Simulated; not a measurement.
# CdBr2 (model cell, started as fluorite): phonons and vibrational spectra

The cell of CdBr2 (model cell, started as fluorite) is at rest. What are its phonons? After the zone centre comes a 2×2×2 q mesh on a 8×8×8 k mesh.

Main program and level: unnamed code; DFT PBEsol, scalar-relativistic, plane waves, norm-conserving pseudopotentials.

The structure was built from a prototype and need not be the compound's stable phase.

## Step 1: Set-up

Symmetry: Fm-3m, No. 225, cubic system. The conventional cell has a = 6.861 Å, b = 6.861 Å, c = 6.861 Å, α = 90.00°, β = 90.00°, γ = 90.00°. Cd has 8 Br at 2.97 Å nearest. Br has 4 Cd at 2.97 Å nearest. Farther neighbours and most contacts between anions are not listed.

## Step 2: Zone-centre response

The cell comes from relaxations at this level that are not shown. The zone centre comes first: it holds the modes that light can see, as far as symmetry allows. The response to a homogeneous field gives the Born charges and the dielectric tensor.

input.yaml reads:

```yaml
crystal:
  lattice:
    - [0.0, 3.4304715765, 3.4304715765]
    - [3.4304715765, 0.0, 3.4304715765]
    - [3.4304715765, 3.4304715765, 0.0]
  atoms:
    - { symbol: Cd, position: [0.0, 0.0, 0.0] }
    - { symbol: Br, position: [0.25, 0.25, 0.25] }
    - { symbol: Br, position: [0.75, 0.75, 0.75] }
kpoints:
  mp_grid: { grid: [8, 8, 8] }
hamiltonian:
  xc: pbesol
  pseudopotentials: { kind: nc }
scf:
  occupations: { method: fixed }
output:
  eigenvalues: true
phonons:
  method: dfpt
  dielectric: true
  rigid_motions: translations
```

Run with:

```console
$ dft run input.yaml --threads 4 --pin off --max-ram 7168MiB --backend cpu --events-out ev --progress --plain --runs-dir out
```

Numbers of over 12 decimals in the logs are rounded to 6 here.

The log of the run:

```text
Engine: dft, aarch64-unknown-linux-gnu
Pseudopotentials: kind: nc
Pseudopotential: Cd, nc, valence charge 20, recommended cutoff 1387.780699 eV (normal), Cd.nc.paw (PseudoDojo's, or run here from an input of PseudoDojo's: the run reads no file of this project's for it)
Pseudopotential: Br, nc, valence charge 7, recommended cutoff 625.861884 eV (normal), Br.nc.paw (PseudoDojo's, or run here from an input of PseudoDojo's: the run reads no file of this project's for it)
Functional definition: PBEsol
  exchange = pbesol_x
  correlation = pbesol_c
Crystal: 3 atoms, lattice volume = 80.741 Å³
Basis set: ecut = 1387.780699 eV, 9409 PW (Γ), exchange–correlation on 120×120×120 points (8 copies of the dense FFT grid, shifted against one another)
Bands: 21, of which v1, the nominal top of the filled ones, is band 17 counted from 1 (16 counted from 0)
Symmetry: 48 space group operations
k-points: 95 of 512 (irreducible under 4 space group operations, time reversal used)
Non-local potential: Cd, projectors of the file, l = 0: 2, l = 1: 2, l = 2: 2
Non-local potential: Br, projectors of the file, l = 0: 2, l = 1: 2, l = 2: 2
Initial density: superposition of atomic densities (chi_scale 0.1, normalization cell, long waves kept (reshape's long-wave potential 0.00 eV rms))
Initial wavefunctions: pseudopotential atomic-orbital guess
Functional: x = pbesol(κ = 0.804, μ = 0.123457), c = pbesol(β = 0.046)
SCF iter   1: F=—  HF=-5625.681792 eV  |F-HF|=—  |Δ(HF+E_count)|=         —  Δρ=6.39e-2  dr2=2.91e0  ethr=3.10e-3  ⟨swp⟩=5.9  Hψ=9316  notcnv=0  defer=161
preconditioner: auto → none  [insulator: Δε(μ)=0.412 eV  Ē_g=12.203 eV  n_scr=14 (ndim 8)  ℏωp=21.1 eV  f_vac=0.070  ε∞_Penn≈4.0]
SCF iter   2: F=—  HF=-5624.745202 eV  |F-HF|=—  |Δ(HF+E_count)|=   9.37e-1  Δρ=2.28e-2  dr2=2.95e-1  ethr=3.10e-3  ⟨swp⟩=3.0  Hψ=4991  notcnv=0  defer=125
SCF iter   3: F=—  HF=-5624.647819 eV  |F-HF|=—  |Δ(HF+E_count)|=   9.74e-2  Δρ=7.18e-3  dr2=1.35e-2  ethr=8.68e-4  ⟨swp⟩=3.0  Hψ=4559  notcnv=0  defer=173
SCF iter   4: F=—  HF=-5624.647110 eV  |F-HF|=—  |Δ(HF+E_count)|=   7.09e-4  Δρ=7.86e-4  dr2=2.79e-4  ethr=3.98e-5  ⟨swp⟩=2.2  Hψ=4336  notcnv=0  defer=182
SCF iter   5: F=—  HF=-5624.647064 eV  |F-HF|=—  |Δ(HF+E_count)|=   4.58e-5  Δρ=7.84e-5  dr2=2.31e-6  ethr=8.22e-7  ⟨swp⟩=2.1  Hψ=3612  notcnv=0  defer=178
SCF iter   6: F=—  HF=-5624.646748 eV  |F-HF|=—  |Δ(HF+E_count)|=   3.17e-4  Δρ=2.50e-5  dr2=3.93e-7  ethr=6.79e-9  ⟨swp⟩=2.8  Hψ=3712  notcnv=0  defer=157
SCF iter   7: F=—  HF=-5624.646747 eV  |F-HF|=—  |Δ(HF+E_count)|=   7.35e-8  Δρ=2.02e-6  dr2=1.60e-9  ethr=1.16e-9  ⟨swp⟩=2.0  Hψ=3167  notcnv=0  defer=157
SCF iter   8: F=-5624.646747 eV  HF=-5624.646747 eV  |F-HF|=5.64e-11  |Δ(HF+E_count)|=   3.71e-9  Δρ=3.31e-7  dr2=5.86e-11  ethr=1.00e-12  ⟨swp⟩=14.2  Hψ=17557  notcnv=0
SCF 1 converged in 8 iterations: F = -5624.646747 eV  dr2 = 5.86e-11
  Residual-converged pass: ⟨swp⟩=1.1  Hψ=2389  notcnv=0  max |occ|·‖R‖ = 7.1e-9 eV (tolerance 1.0e-8 eV)  dr2=5.86e-11  max |Δocc| = 0.0e0
NSCF: frozen V_eff on 13 k-points
DFPT response loops at Γ: preconditioner auto → Resta (q_TF=auto, 2.362 Å⁻¹)  ε∞=15.1 (no band partly filled); β = 1.00, the filter's whole step (`scf.mixing.beta` (0.50) is not read by the response loops at its default; to damp them type it under 1.00, their step now; it binds the ground state too); Broyden in place of MSR1
── the response to a field inside a basis, on 10×10×10 k-points: an SCF that follows is theirs, and a resumed run solves both again ──
Bands: 18, of which v1, the nominal top of the filled ones, is band 17 counted from 1 (16 counted from 0)
k-points: 110
Initial density: handed on by an earlier stage of this run
Initial wavefunctions: pseudopotential atomic-orbital guess (no wavefunctions were taken with the density)
Eigensolver: Dense (110 Hₖ)
SCF iter   1: F=—  HF=-5624.640210 eV  |F-HF|=—  |Δ(HF+E_count)|=         —  Δρ=8.29e-5  dr2=9.41e-7  ethr=1.00e-1
preconditioner: auto → none  [insulator: Δε(μ)=0.391 eV  Ē_g=8.482 eV  n_scr=14 (ndim 8)  ℏωp=21.1 eV  f_vac=0.085  ε∞_Penn≈7.2]
SCF iter   2: F=—  HF=-5624.640212 eV  |F-HF|=—  |Δ(HF+E_count)|=   2.45e-6  Δρ=4.18e-5  dr2=2.35e-7  ethr=2.77e-9
SCF iter   3: F=-5624.640213 eV  HF=-5624.640213 eV  |F-HF|=1.28e-8  |Δ(HF+E_count)|=   9.02e-7  Δρ=4.05e-6  dr2=1.56e-8  ethr=6.93e-10
SCF 1 converged in 3 iterations: F = -5624.640213 eV  dr2 = 1.56e-8
DFPT response loops at Γ: preconditioner auto → Resta (q_TF=auto, 2.362 Å⁻¹)  ε∞=12.4 (no band partly filled); β = 1.00, the filter's whole step (`scf.mixing.beta` (0.50) is not read by the response loops at its default; to damp them type it under 1.00, their step now; it binds the ground state too); Broyden in place of MSR1
WARN: field response: ε∞ stands inside a basis, on 10×10×10 points; the force constants stand on the 8×8×8 k-mesh, whose period is 11.17 times the interband length at k = (0.0000, 0.0000, 0.0000), direct gap 1.260 eV, under 14: take them and everything formed from them as unconverged, and compare with a denser kpoints.mp_grid
SCF converged after 8 iterations
Free energy (F): -5624.646747 eV
Harris-Foulkes:  -5624.646747 eV  (|F-HF|=5.64e-11)
Internal energy: -5624.646747 eV  (E = F + TS)
E sigma→0 (E₀):  -5624.646747 eV
Fermi energy:    5.878104 eV
--- Per-component energies (eV) ---
  E_band       = -539.585769
  E_kinetic    = 1913.196528
  E_local      = -5795.752109  (includes V_loc(G=0)·N_el)
  E_nonlocal   = 229.700674
  E_hartree    = 1942.250482
  E_xc         = -934.670669
  E_vxc        = -771.231960  (∫ρ·V_xc dr)
  E_ewald      = -2979.371653
  E_smearing   = -0.000000  (= −TS)
  E_closure    = 0.000000  (closes the sum)
  Σ components = -5624.646747   (vs F -5624.646747, Δ=0.00e0)
--- Band table (eV; the first three rows and the last of 95) ---
  k-point 0: bands = [... 13 lower, 3.6323, 4.8825, 4.8825, 4.8825, 6.1428, 10.3935, 10.3935, 10.3935]
  k-point 1: bands = [... 13 lower, 3.6047, 4.3108, 4.7855, 4.7855, 6.9713, 10.4957, 10.6281, 10.6281]
  k-point 2: bands = [... 13 lower, 3.5471, 3.7925, 4.5555, 4.5555, 8.0277, 11.0822, 11.2757, 11.2757]
  k-point 94: bands = [... 13 lower, 3.6509, 3.6509, 5.7013, 5.8781, 8.3640, 12.0139, 12.7475, 12.7475]
--- Phonons (Γ-DFPT): 2 representative perturbations + reference, on 95 of 512 k-points (Σ response iterations 8) ---
  k mesh reduced under 4 symmetry operations, with k and −k counted as one. Each operation leaves every solved perturbation unchanged. A smaller set is not considered because the run solves the response to a homogeneous field
  ASR residual: 1.376e-3 → 0.000e0 eV/Å²; symmetrization residual: 1.761e-5 eV/Å²
  ASR residual per site (eV/Å²): 1.38e-3 1.63e-4 1.63e-4
  Γ frequencies (cm⁻¹): 0.00 0.00 0.00 56.80 56.80 56.80 119.62 119.62 119.62
  ε∞ (high-frequency dielectric tensor):
        5.986697     0.000000    -0.000000
        0.000000     5.986697     0.000000
       -0.000000     0.000000     5.986697
  ε⁰ (static dielectric tensor: ions relaxed, cell fixed):
       32.868786    -0.000000     0.000000
       -0.000000    32.868786     0.000000
        0.000000     0.000000    32.868786
  ε⁰ − ε∞ (ionic part):
       26.882089    -0.000000     0.000000
       -0.000000    26.882089     0.000000
        0.000000     0.000000    26.882089
  softest optical mode at Γ: 56.80 cm⁻¹; the repairs (sum rule, projections) moved no ω² at Γ by more than (1.97 cm⁻¹)²
  Born effective charges Z* (e; rows j = field, columns β = displacement):
    site 0:
         3.06449    0.00000    0.00000
         0.00000    3.06449    0.00000
        -0.00000    0.00000    3.06449
    site 1:
        -1.53224   -0.00000    0.00000
        -0.00000   -1.53224   -0.00000
         0.00000   -0.00000   -1.53224
    site 2:
        -1.53224    0.00000   -0.00000
         0.00000   -1.53224    0.00000
        -0.00000    0.00000   -1.53224
  Z* charge neutrality: 1.859e-3 e pre-enforcement
  solved inside a basis spanned on kpoints, on 10×10×10 k-points transformed towards the longest dipole: ε∞ is read to err by 1.7e-2, Z* by 2.2e-2 e (field_mesh: kpoints solves on kpoints); Z* is corrected for what the basis lacks
  optical modes at Γ without the LO–TO term, one row a degenerate level:
      ω (cm⁻¹)  modes    IR ((D/Å)²/amu)
         56.80      3             9.8492
        119.62      3             0.0000
  optical modes at Γ + LO–TO along q̂ = [1.0000, 0.0000, 0.0000]:
      ω (cm⁻¹)  modes    IR ((D/Å)²/amu)
         56.80      2             6.5662
        119.62      3             0.0000
        133.09      1             3.2831
  optical modes at Γ + LO–TO along q̂ = [0.0000, 1.0000, 0.0000]:
      ω (cm⁻¹)  modes    IR ((D/Å)²/amu)
         56.80      2             6.5662
        119.62      3             0.0000
        133.09      1             3.2831
  optical modes at Γ + LO–TO along q̂ = [0.0000, 0.0000, 1.0000]:
      ω (cm⁻¹)  modes    IR ((D/Å)²/amu)
         56.80      2             6.5662
        119.62      3             0.0000
        133.09      1             3.2831
```

Run time: 2.5 min. Hardware: 4 threads of Arm Neoverse V2, shared host; peak memory 3.3 GiB; 9.8 min of CPU time.

This step gave:

```
gap on the k-mesh                                       : 0.2647 eV
volume per atom                                         : 26.91 Å³
sum-rule residual before enforcement                    : 0.001376 eV/Å²
miss of the charge sum rule                             : 0.001859 e
estimated error of the dielectric tensor                : 0.01734
estimated error of the Born charges                     : 0.02224 e
point group                                             : m-3m
highest optical mode at the zone centre (no LO-TO term) : 119.6 cm⁻¹
lowest optical zone-centre mode                         : 56.8 cm⁻¹
mean high-frequency dielectric constant                 : 5.987
largest Born charge (third of the trace)                : 3.065 e
mean static dielectric constant                         : 32.87
top of the zone-centre spectrum with the field          : 133.1 cm⁻¹
```

Without the LO-TO term. Patterns of degenerate modes are one choice out of their space. The modes at Γ (shares of kinetic energy by element, %):

```csv
mode,frequency (cm⁻¹),symmetry,Cd %,Br %
1,0.0,acoustic,41,59
2,0.0,acoustic,41,59
3,0.0,acoustic,41,59
4,56.8,T1u,59,41
5,56.8,T1u,59,41
6,56.8,T1u,59,41
7,119.6,T2g,0,100
8,119.6,T2g,0,100
9,119.6,T2g,0,100
```

Displacements in mode 6 (56.8 cm⁻¹), the largest set to 1:
```
Cd1  0.00  0.00  1.00
Br2  0.00  0.00 -0.70
Br3  0.00  0.00 -0.70
```

Displacements in mode 7 (119.6 cm⁻¹), the largest set to 1:
```
Cd1  0.00  0.00  0.00
Br2  1.00  0.00  0.00
Br3 -1.00  0.00  0.00
```

Optical modes at the zone centre, without and with the macroscopic field of the longitudinal modes; each column is sorted by frequency, so a row need not hold one and the same mode. Modes with and without the field, by row:

```csv
rank among optical modes,no field (cm⁻¹),"q along (1, 0, 0) (cm⁻¹)"
1,56.8,56.8
2,56.8,56.8
3,56.8,119.6
4,119.6,119.6
5,119.6,119.6
6,119.6,133.1
```

Born charge (rows field, columns displacement) (e), principal values of the symmetric part by kind of site:

```csv
atom,atoms with these values,low,middle,high,mean
Cd1,1,3.06,3.06,3.06,3.06
Br2,2,-1.53,-1.53,-1.53,-1.53
```

In full for Cd1:

```
3.06 0.00 0.00
0.00 3.06 0.00
0.00 0.00 3.06
```

High-frequency dielectric tensor:

```
5.99 0.00 0.00
0.00 5.99 0.00
0.00 0.00 5.99
```

Static dielectric tensor (ions relaxed, fixed cell):

```
32.87  0.00  0.00
 0.00 32.87  0.00
 0.00  0.00 32.87
```

Transverse modes. Lines of the infrared spectrum (strongest = 100):

```csv
position (cm⁻¹),label,relative intensity
57,T1u,100
120,T2g,0.0
```

Before it was imposed, the acoustic sum rule was missed by 0.0014 eV/Å² and the charge sum rule by 0.0019 e. Small misses are needed for a sound result but don't prove that mesh and cutoff are converged. The lowest optical mode is real, 56.8 cm⁻¹.

The log warns of the k mesh: “the force constants stand on the 8×8×8 k-mesh, whose period is 11.17 times the interband length at k = (0.0000, 0.0000, 0.0000), direct gap 1.260 eV, under 14: take them and everything formed from them as unconverged”.

(Continued in part 2 of 2.)

[Logs are printed without paths, hosts, clocks, repeated set-up lines and the standing remarks that a program may print on its own settings, such as how far it seeks lower states.]

[Hosts, paths, dates, database ids (printed as entryN), source tags and the programs' standing remarks are cut or masked in the printed files.]
